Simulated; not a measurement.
# 2H-LaBr2 bilayer (2H stacking) in a perpendicular field, part 2 of 3

Aim: how the 2H-LaBr2 bilayer (2H stacking) screens a field along its normal, and what the field does to its bands. A positive field points along +c.

Plane-wave DFT, LDA, built-in PAW.

So far. Step 2 (Relaxing the slab): The lattice constant a goes from 4.191 to 4.021 Å.

### Step 3. Single point, field 0

A sawtooth potential applies the field, turning back in the middle of the vacuum. With the dipole correction the typed value is the field outside the slab. The induced dipole is small, so the SCF threshold is tight.

The cell differs from the one that the last finished run ended in (c 53.993 → 28.488 Å).

The input, input.yaml:

```yaml
crystal:
  lattice:
    - [4.0213192726, 0.0, 0.0]
    - [-2.0106596363, 3.4825646468, 0.0]
    - [0.0, 0.0, 28.4879658178]
  atoms:
    - { symbol: Br, position: [0.3333333333, 0.6666666667, 0.3159228728], spin: 0.02 }
    - { symbol: La, position: [0.0, 0.0, 0.3820254508], spin: 0.33 }
    - { symbol: Br, position: [0.3333333333, 0.6666666667, 0.4480959176], spin: 0.02 }
    - { symbol: Br, position: [0.0, 0.0, 0.5519040824], spin: 0.02 }
    - { symbol: La, position: [0.3333333333, 0.6666666667, 0.6179745492], spin: 0.33 }
    - { symbol: Br, position: [0.0, 0.0, 0.6840771272], spin: 0.02 }
magnetization:
  spin_polarized: true
kpoints:
  mp_grid: { grid: [12, 12, 1] }
  band_path:
    path: [[0, 0, 0], [0.5, 0, 0], [0.33333333, 0.33333333, 0], [0, 0, 0]]
    npoints: 16
hamiltonian:
  xc: lda
scf:
  occupations: { method: fermi_dirac, width: 0.05 }
  convergence: { dr2_threshold: 1.0e-10 }
efield:
  axis: 3
  dipole_correction: true
  ramp_position: 0.97
  ramp_width: 0.06
  amplitude: 0
output:
  dos: { projected: true, e_range: [-6, 5] }
  bader: true
  write_potential: true
  write_density: true
  volumetric_format: npy
  elf: true
```

Run with:

```bash
dft run input.yaml --threads 4 --pin off --max-ram 12288MiB --backend cpu --events-out ev --progress --plain --runs-dir out
```

Numbers of over 12 decimals in the logs are rounded to 6 here.

Output:

```text
La: projections on atomic orbitals take those of the free atom [Kr 4d10] 4f0 5s2 5p6 5d1 6s2, of charge +0.00 (hamiltonian.pseudopotentials.projection_atoms); the dataset's partial waves leave at most 1.9e-5 of an orbital's norm unspanned inside its sphere
[...]
Crystal: 6 atoms, lattice volume = 398.960 Å³
Basis set: ecut = 420 eV, 7823 PW (Γ)
Bands: 32, of which v1, the nominal top of the filled ones, is band 25 counted from 1 (24 counted from 0)
Symmetry: 6 space group operations
k-points: 19 of 144 (time reversal used)
[...]
Starting moments: Σ|m| = 0.74 μB on 6 of 6 sites
[...]
SCF iter   1: F=—  HF=-22937.738608 eV  |F-HF|=—  |Δ(HF+E_count)|=         —  Δρ=7.21e-3 (↑7.21e-3 ↓6.86e-3)  dr2=2.64e0  dr2_m=2.94e-2  M=0.437 μB ∫|m|=0.440 μB  β_m=0.73  ethr=3.10e-3  p=0.000 e·Å  D=3.77e-14 V/Å  ΔV_dip=-0.00 eV  dr2_dipole=1.62e-6  V_vac-E_F(+/−)=5.74/5.74 eV  ⟨swp⟩=7.2  Hψ=5495  notcnv=0
[...]
efield: sawtooth ramp at fractional position 0.9700 (set: `efield.ramp_position`, or a place that a band, a saddle search or an elastic batch's reference lends), width 0.0600; the density the first Hamiltonian is built on has a dipole p = 0.000 e·Å; the dipole correction subtracts the counter field D = 3.77e-14 V/Å, which shifts the + side's vacuum level by -0.00 eV against the − side's; the planar-averaged density in the ramp window peaks in size at 1.3e-8 e/Å³
[...]
SCF iter   2: F=—  HF=-22937.774921 eV  |F-HF|=—  |Δ(HF+E_count)|=   3.63e-2  Δρ=4.23e-3 (↑4.23e-3 ↓3.82e-3)  dr2=1.00e0  dr2_m=2.90e-3  M=0.626 μB ∫|m|=0.628 μB  β_m=0.48  ethr=3.10e-3  p=0.000 e·Å  D=2.64e-5 V/Å  ΔV_dip=-0.00 eV  dr2_dipole=2.67e-7  V_vac-E_F(+/−)=5.17/5.17 eV  ⟨swp⟩=2.1  Hψ=2170  notcnv=0
density mixer auto → msr1: a metal under ldos (density of states about μ 1.07 of a free-electron gas's, 58 screened modes)
SCF iter   3: F=—  HF=-22938.034854 eV  |F-HF|=—  |Δ(HF+E_count)|=   2.60e-1  Δρ=2.87e-3 (↑2.87e-3 ↓2.02e-3)  dr2=6.30e-2  dr2_m=1.36e-2  M=1.093 μB ∫|m|=1.094 μB  β_m=0.74  ethr=2.01e-3  p=0.000 e·Å  D=2.05e-5 V/Å  ΔV_dip=-0.00 eV  dr2_dipole=5.38e-8  V_vac-E_F(+/−)=4.34/4.34 eV  ⟨swp⟩=2.3  Hψ=1995  notcnv=0
[...]
SCF iter  15: F=-22938.114078 eV  HF=-22938.114078 eV  |F-HF|=1.82e-11  |Δ(HF+E_count)|=   3.34e-8  Δρ=6.62e-9 (↑6.62e-9 ↓6.13e-9)  dr2=4.65e-13  dr2_m=6.69e-14  M=1.906 μB ∫|m|=1.923 μB  ethr=1.00e-12  p=0.000 e·Å  D=1.62e-8 V/Å  ΔV_dip=-0.00 eV  dr2_dipole=2.70e-14  V_vac-E_F(+/−)=4.12/4.12 eV  ⟨swp⟩=1.3  Hψ=3014  notcnv=0
SCF 1 converged in 15 iterations: F = -22938.114078 eV  dr2 = 4.65e-13
[...]
NSCF: frozen V_eff on 49 k-points
efield: sawtooth ramp at fractional position 0.9700 (kept from the solve that this one continues, or follows in the run), width 0.0600; the density the first Hamiltonian is built on has a dipole p = 0.000 e·Å; the dipole correction subtracts the counter field D = 1.62e-8 V/Å, which shifts the + side's vacuum level by -0.00 eV against the − side's; the planar-averaged density in the ramp window peaks in size at 2.9e-9 e/Å³
SCF converged after 15 iterations
Magnetization: 1.9060 μB (25.9530 up, 24.0470 down)
Absolute magnetization: 1.9227 μB (∫|ρ↑−ρ↓|, with the PAW one-centre terms)
[...]
Per-site moments (μB) at R_I (Å): [(0.020243, 1.233127), (0.331230, 1.232889), (0.020638, 1.232889), (0.020638, 1.232889), (0.331230, 1.232889), (0.020243, 1.233127)]
Free energy (F): -22938.114078 eV
[...]
Internal energy: -22938.099709 eV  (E = F + TS)
E sigma→0 (E₀):  -22938.106893 eV
Entropy (-TS):   -0.014369 eV (-2.395 meV/atom)
Fermi energy:    1.502931 eV
Dipole field:    D = -0.000000 V/Å  (p = -0.000000 e·Å, saw-weighted, corrected)
Work function:   Φ+ = 4.1222 eV   Φ− = 4.1222 eV
Levels:          The Fermi level and band energies are counted from a zero that moves with the ramp; work functions are not
[...]
--- Band table (eV; the first three rows and the last of 38) ---
  k-point 0 ↑: bands = [... 21 lower, -2.5386, -2.5386, -2.2139, 1.3092, 1.4817, 2.1072, 2.2494, 2.5875, ... 3 higher]
  k-point 1 ↑: bands = [... 21 lower, -2.5718, -2.4686, -2.1908, 1.3487, 1.4085, 2.2012, 2.3154, 2.5609, ... 3 higher]
  k-point 2 ↑: bands = [... 21 lower, -2.5686, -2.4227, -2.2308, 1.2144, 1.3048, 2.3670, 2.4057, 2.5207, ... 3 higher]
  k-point 18 ↓: bands = [... 21 lower, -2.9748, -2.5367, -2.5367, 2.1831, 2.1913, 2.5388, 2.5388, 2.6942, ... 3 higher]
--- Bader charges: 6 sites ---
  site symbol  charge [e]  shift [e]    m [muB]
     0     Br     -0.6726     0.0000     0.1109
     1     La      1.3448     0.0000     0.7308
     2     Br     -0.6722     0.0000     0.1112
     3     Br     -0.6722     0.0000     0.1112
     4     La      1.3448     0.0000     0.7308
     5     Br     -0.6727     0.0000     0.1109
  estimated error of the sums over rays = 2.0e-4 e
```

Wall time 48 s (4 threads of Arm Neoverse V1, shared host); peak memory 1 GiB; 3 min of CPU time.

This step gave:

- energy at zero smearing: -22938.1069 eV
- work function, upper face: 4.122 eV
- dipole along the normal: -3.09e-7 e·Å

Running mean over a fixed 2.5 Å (it still follows the layers) of the planar mean; the ramp of the sawtooth is left out. Table of electron's electrostatic potential energy less the Fermi level by z:

```
z (Å)  electron's electrostatic potential energy less the Fermi level (eV)
  3.5                                                                 4.12
  4.0                                                                 4.12
  4.5                                                                 4.12
  5.0                                                                 4.12
  5.5                                                                 4.12
  6.0                                                                 4.10
  6.5                                                                 4.03
  7.0                                                                 3.65
  7.5                                                                 2.04
  8.0                                                               -0.499
  8.5                                                                -2.48
  9.0                                                                -4.20
  9.5                                                                -6.61
 10.0                                                                -8.01
 10.5                                                                -7.77
 11.0                                                                -7.38
 11.5                                                                -8.06
 12.0                                                                -7.58
 12.5                                                                -5.48
 13.0                                                                -3.33
 13.5                                                                -1.89
 14.0                                                               -0.434
 14.5                                                               -0.454
 15.0                                                                -1.93
 15.5                                                                -3.37
 16.0                                                                -5.54
 16.5                                                                -7.61
 17.0                                                                -8.05
 17.5                                                                -7.37
 18.0                                                                -7.79
 18.5                                                                -7.99
 19.0                                                                -6.56
 19.5                                                                -4.15
 20.0                                                                -2.45
 20.5                                                               -0.438
 21.0                                                                 2.09
 21.5                                                                 3.67
 22.0                                                                 4.03
 22.5                                                                 4.10
 23.0                                                                 4.12
 23.5                                                                 4.12
 24.0                                                                 4.12
 24.5                                                                 4.12
 25.0                                                                 4.12
```

The density of states has structure finer than the step of the table below, so its rows give means over 0.2 eV, whole bins alone (the curve runs from -6 to 0.78 eV). Peaks (eV: height): total -5.39: 15.6, -4.76: 18.0, -4.46: 18.5, -4.40: 17.5, -4.15: 22.9, -4.07: 25.2, -3.93: 20.3; up -5.48: 11.1, -4.84: 9.65, -4.46: 12.9, -4.15: 14.0, -4.07: 11.2, -3.96: 12.2, -0.38: 15.5; down -4.98: 9.46, -4.76: 10.3, -4.40: 12.6, -4.07: 14.0, -3.99: 11.0, -3.93: 12.2, 0.26: 10.6.

The density of states by energy, zero at the Fermi level; means over each step; values in states/eV a cell:

```
energy (eV)  total     up   down
       -5.8   5.15   3.26   1.89
       -5.6   6.39   3.22   3.17
       -5.4   13.0   7.21   5.77
       -5.2   7.22   2.68   4.54
       -5.0   10.7   5.73   5.01
       -4.8   13.1   6.94   6.20
       -4.6   11.1   5.79   5.32
       -4.4   12.7   6.11   6.64
       -4.2   14.6   8.14   6.45
       -4.0   17.9   8.02   9.90
       -3.8   6.93   2.59   4.34
       -3.6  0.517  0.124  0.393
       -3.4      0      0      0
       -3.2      0      0      0
       -3.0      0      0      0
       -2.8      0      0      0
       -2.6      0      0      0
       -2.4      0      0      0
       -2.2      0      0      0
       -2.0      0      0      0
       -1.8      0      0      0
       -1.6      0      0      0
       -1.4      0      0      0
       -1.2      0      0      0
       -1.0      0      0      0
       -0.8      0      0      0
       -0.6   1.02   1.02      0
       -0.4   6.01   6.01      0
       -0.2   3.12   3.12      0
        0.0   1.09  0.461  0.630
        0.2   4.80      0   4.80
        0.4   3.51      0   3.51
        0.6  0.998  0.104  0.894
```

Projected DOS per atom over height of the atomic layer and energy from the Fermi level. Layers: Br La Br Br La Br from below.

Values in states/eV, 22 rows by 6 columns, each cell a mean:
```
0.02 0.60 0.02 0.02 0.60 0.02
0.08 2.06 0.08 0.08 2.06 0.08
0.04 0.69 0.03 0.03 0.69 0.04
0.10 2.11 0.11 0.11 2.11 0.10
0.02 0.37 0.02 0.02 0.37 0.02
0.00 0.00 0.00 0.00 0.00 0.00
0.00 0.00 0.00 0.00 0.00 0.00
0.00 0.00 0.00 0.00 0.00 0.00
0.00 0.00 0.00 0.00 0.00 0.00
0.00 0.00 0.00 0.00 0.00 0.00
0.00 0.00 0.00 0.00 0.00 0.00
0.00 0.00 0.00 0.00 0.00 0.00
0.00 0.00 0.00 0.00 0.00 0.00
0.00 0.00 0.00 0.00 0.00 0.00
0.62 0.09 0.82 0.82 0.09 0.62
3.60 0.69 4.19 4.19 0.69 3.60
2.91 0.69 2.71 2.71 0.69 2.91
2.94 0.89 2.29 2.29 0.89 2.94
2.86 0.89 1.70 1.70 0.89 2.86
2.10 0.84 1.63 1.63 0.84 2.10
1.38 0.88 2.12 2.12 0.88 1.38
0.36 0.42 1.27 1.27 0.42 0.36
```
Columns: height of the atomic layer (Å) from 9 to 19.5 (not evenly spaced); rows upwards: energy from the Fermi level (eV) from -5.96 to 0.7.

Projected DOS per atom, spin up over height of the atomic layer and energy from the Fermi level. Layers: Br La Br Br La Br from below.

Ten even steps from '_' (0.00 states/eV) to '@' (2.11 states/eV), each cell a mean:
```
____________
____________
__..____..__
__@@____@@__
__..____..__
____________
____________
____________
____________
____________
____________
____________
____________
____________
..__....__..
##..@@@@..##
##..****..##
**::++++::**
##::====::##
==..----..==
==::++++::==
....----....
```
Columns: height of the atomic layer (Å) from 9 to 19.5 (not evenly spaced); rows upwards: energy from the Fermi level (eV) from -5.96 to 0.7.

Projected DOS per atom, spin down over height of the atomic layer and energy from the Fermi level. Layers: Br La Br Br La Br from below.

Ten even steps from '_' (0.00 states/eV) to '@' (2.16 states/eV), each cell a mean:
```
__::____::__
__@@____@@__
__..____..__
____________
____________
____________
____________
____________
____________
____________
____________
____________
____________
____________
..__::::__..
%%..@@@@..%%
**..****..**
##::++++::##
**..----..**
++::====::++
::..====..::
____::::____
```
Columns: height of the atomic layer (Å) from 9 to 19.5 (not evenly spaced); rows upwards: energy from the Fermi level (eV) from -5.96 to 0.7.

Deep bands are left out, so band numbers here count from the lowest band kept and differ from the log's. The electronic bands at the labelled points (eV, zero at the Fermi level; # counts the bands kept):

```
  point  up #13  up #14  up #15  up #16  down #13  down #14  down #15  down #16
      Γ   -0.19   -0.02    0.60    0.75      0.47      0.60      0.81      0.95
halfway   -0.47   -0.34    0.92    0.95      0.18      0.31      1.09      1.11
      M   -0.52   -0.34    0.93    0.95      0.07      0.26      1.10      1.12
halfway   -0.32   -0.21    0.94    0.96      0.30      0.42      1.15      1.17
      K    0.01    0.02    0.81    0.81      0.68      0.69      1.04      1.04
halfway   -0.46   -0.38    0.93    0.94      0.19      0.27      1.11      1.11
      Γ   -0.19   -0.02    0.60    0.75      0.47      0.60      0.81      0.95
```

Spin density in the ca plane at fractional y = 0.667, with atoms of Br and La within 0.2 Å of it.

Ten even steps from '0' (-0.001 e/Å³) to '9' (0.072 e/Å³), each cell a mean:
```
00000000000000000000001377410000000000001245
00000000000000000000001489410000000000001244
00000000000000000000001477410000000000001245
00000000000000000000001355310000000000001245
00000000000000000000000122100000000000001246
00000000000000000000000011000000000000112345
00000000000000000000000000000000000000135679
00000000000000000000000000000000000000136779
00000000000000000000000001000000000000123345
00000000000000000000000122100000000000011246
00000000000000000000001244310000000000001246
```
Columns run along c (16.0 Å, from fractional 0.07 to 0.63 of the cell), rows up along a (4.0 Å). Atoms in or near the plane, at fractional coordinates: Br at (0.32, 0.33), Br at (0.45, 0.33), La at (0.62, 0.33).

ELF in the ca plane at fractional y = 0.667, with atoms of Br and La within 0.2 Å of it. It is the smooth field of the valence electrons, not physical close to the nuclei.

Values, 6 rows by 16 columns, each cell a mean:
```
0.00 0.00 0.00 0.00 0.00 0.02 0.11 0.13 0.28 0.40 0.11 0.12 0.14 0.71 0.59 0.15
0.00 0.00 0.00 0.00 0.00 0.05 0.25 0.28 0.24 0.32 0.23 0.26 0.12 0.67 0.51 0.16
0.00 0.00 0.00 0.00 0.02 0.31 0.78 0.80 0.31 0.20 0.75 0.79 0.19 0.25 0.23 0.67
0.00 0.00 0.00 0.00 0.05 0.48 0.72 0.35 0.54 0.38 0.50 0.57 0.40 0.03 0.40 0.46
0.00 0.00 0.00 0.00 0.04 0.45 0.78 0.52 0.50 0.34 0.62 0.68 0.35 0.06 0.34 0.60
0.00 0.00 0.00 0.00 0.01 0.23 0.69 0.73 0.24 0.17 0.65 0.71 0.13 0.39 0.27 0.51
```
Columns run along c (16.0 Å, from fractional 0.07 to 0.63 of the cell), rows up along a (4.0 Å). Atoms in or near the plane, at fractional coordinates: Br at (0.32, 0.33), Br at (0.45, 0.33), La at (0.62, 0.33).

Valence density in the ca plane at fractional y = 0.667, with atoms of Br and La within 0.2 Å of it. It is the smooth field of the valence electrons, not physical close to the nuclei.

Ten even steps from '0' (0.0 e/Å³) to '9' (1.6 e/Å³), each cell a mean:
```
00000000000000000000000112100000000001111000
00000000000000000000000122100000000011211000
00000000000000000000000122100000000001111000
00000000000000000001110011101110000000110111
00000000000000000124431000012443100000001245
00000000000000000256653100125666310000002699
00000000000000001463364100136426410000003898
00000000000000001462364100136326510000003998
00000000000000001366663100125666310000002699
00000000000000000134431000013443100000001356
00000000000000000011111011001111000000100111
```
Columns run along c (16.0 Å, from fractional 0.07 to 0.63 of the cell), rows up along a (4.0 Å). Atoms in or near the plane, at fractional coordinates: Br at (0.32, 0.33), Br at (0.45, 0.33), La at (0.62, 0.33).

The work function of the upper face is 4.12 eV.

### Step 4. Single point, field 0.05 V/Å

input.yaml, as its differences from that of step 3:

```diff
@@ -29,6 +29,4 @@
   ramp_width: 0.06
-  amplitude: 0
+  amplitude: 0.05
 output:
-  dos: { projected: true, e_range: [-6, 5] }
-  bader: true
   write_potential: true
@@ -36,2 +34 @@
   volumetric_format: npy
-  elf: true
```

Output:

```text
[...]
Crystal: 6 atoms, lattice volume = 398.960 Å³
Basis set: ecut = 420 eV, 7823 PW (Γ)
Bands: 32, of which v1, the nominal top of the filled ones, is band 25 counted from 1 (24 counted from 0)
Symmetry: 6 space group operations
k-points: 19 of 144 (time reversal used)
[...]
Starting moments: Σ|m| = 0.74 μB on 6 of 6 sites
[...]
k-point 1 ↑: bands = [... 21 lower, -2.5713, -2.4687, -2.1906, 1.3481, 1.4091, 2.2008, 2.3157, 2.5601, ... 3 higher]
  k-point 2 ↑: bands = [... 21 lower, -2.5680, -2.4232, -2.2304, 1.2140, 1.3051, 2.3660, 2.4065, 2.5197, ... 3 higher]
  k-point 18 ↓: bands = [... 21 lower, -2.9669, -2.5385, -2.5347, 2.1805, 2.1936, 2.5340, 2.5433, 2.6894, ... 3 higher]
[key lines of the parts left out:]
SCF converged after 15 iterations
Magnetization: 1.9056 μB (25.9528 up, 24.0472 down)
Free energy (F): -22938.115214 eV
Fermi energy:    1.502765 eV
Dipole field:    D = 0.020623 V/Å  (p = 0.045469 e·Å, saw-weighted, corrected)
```

Wall time 37 s (4 threads); peak memory 1 GiB.

The dipole is 0.0455 e·Å.

### Step 5. Atoms held, field -0.05 V/Å

input.yaml, as its differences from that of step 4:

```diff
@@ -29,3 +29,3 @@
   ramp_width: 0.06
-  amplitude: 0.05
+  amplitude: -0.05
 output:
```

Output:

```text
[...]
Crystal: 6 atoms, lattice volume = 398.960 Å³
Basis set: ecut = 420 eV, 7823 PW (Γ)
Bands: 32, of which v1, the nominal top of the filled ones, is band 25 counted from 1 (24 counted from 0)
Symmetry: 6 space group operations
k-points: 19 of 144 (time reversal used)
[...]
Starting moments: Σ|m| = 0.74 μB on 6 of 6 sites
[...]
k-point 1 ↑: bands = [... 21 lower, -2.5713, -2.4687, -2.1906, 1.3481, 1.4091, 2.2008, 2.3157, 2.5601, ... 3 higher]
  k-point 2 ↑: bands = [... 21 lower, -2.5680, -2.4232, -2.2304, 1.2140, 1.3051, 2.3660, 2.4065, 2.5197, ... 3 higher]
  k-point 18 ↓: bands = [... 21 lower, -2.9669, -2.5385, -2.5347, 2.1805, 2.1936, 2.5340, 2.5433, 2.6894, ... 3 higher]
[key lines of the parts left out:]
SCF converged after 15 iterations
Magnetization: 1.9056 μB (25.9528 up, 24.0472 down)
Free energy (F): -22938.115214 eV
Fermi energy:    1.502765 eV
Dipole field:    D = -0.020623 V/Å  (p = -0.045469 e·Å, saw-weighted, corrected)
```

Run time: 36 s. Hardware: 4 threads; peak memory 1 GiB.

The dipole is -0.0455 e·Å.

### Step 6. Atoms held, field 0.1 V/Å

input.yaml, as its differences from that of step 5:

```diff
@@ -27,5 +27,5 @@
   dipole_correction: true
-  ramp_position: 0.97
-  ramp_width: 0.06
-  amplitude: -0.05
+  ramp_position: 0.9614
+  ramp_width: 0.0772
+  amplitude: 0.1
 output:
```

Output:

```text
[...]
Crystal: 6 atoms, lattice volume = 398.960 Å³
Basis set: ecut = 420 eV, 7823 PW (Γ)
Bands: 32, of which v1, the nominal top of the filled ones, is band 25 counted from 1 (24 counted from 0)
Symmetry: 6 space group operations
k-points: 19 of 144 (time reversal used)
[...]
Starting moments: Σ|m| = 0.74 μB on 6 of 6 sites
[...]
k-point 1 ↑: bands = [... 21 lower, -2.5698, -2.4691, -2.1899, 1.3462, 1.4106, 2.1994, 2.3166, 2.5577, ... 3 higher]
  k-point 2 ↑: bands = [... 21 lower, -2.5662, -2.4245, -2.2291, 1.2128, 1.3060, 2.3631, 2.4088, 2.5171, ... 3 higher]
  k-point 18 ↓: bands = [... 21 lower, -2.9587, -2.5401, -2.5326, 2.1756, 2.1974, 2.5289, 2.5474, 2.6843, ... 3 higher]
[key lines of the parts left out:]
SCF converged after 16 iterations
Magnetization: 1.9044 μB (25.9522 up, 24.0478 down)
Free energy (F): -22938.118625 eV
Fermi energy:    1.502270 eV
Dipole field:    D = 0.041249 V/Å  (p = 0.090945 e·Å, saw-weighted, corrected)
```

Wall time 37 s (4 threads); peak memory 1 GiB.

The dipole is 0.0909 e·Å.

[end of part 2 of 3]

[Logs are printed without paths, hosts, clocks, repeated set-up lines and the standing remarks that a program may print on its own settings, such as how far it seeks lower states.]

[Hosts, paths, dates, database ids (printed as entryN), source tags and the programs' standing remarks are cut or masked in the printed files.]

[Maps of the electrostatic potential energy from the program leave out the sawtooth potential of an applied field or a dipole correction, so their vacuum need not be flat; planar profiles and work functions include it.]
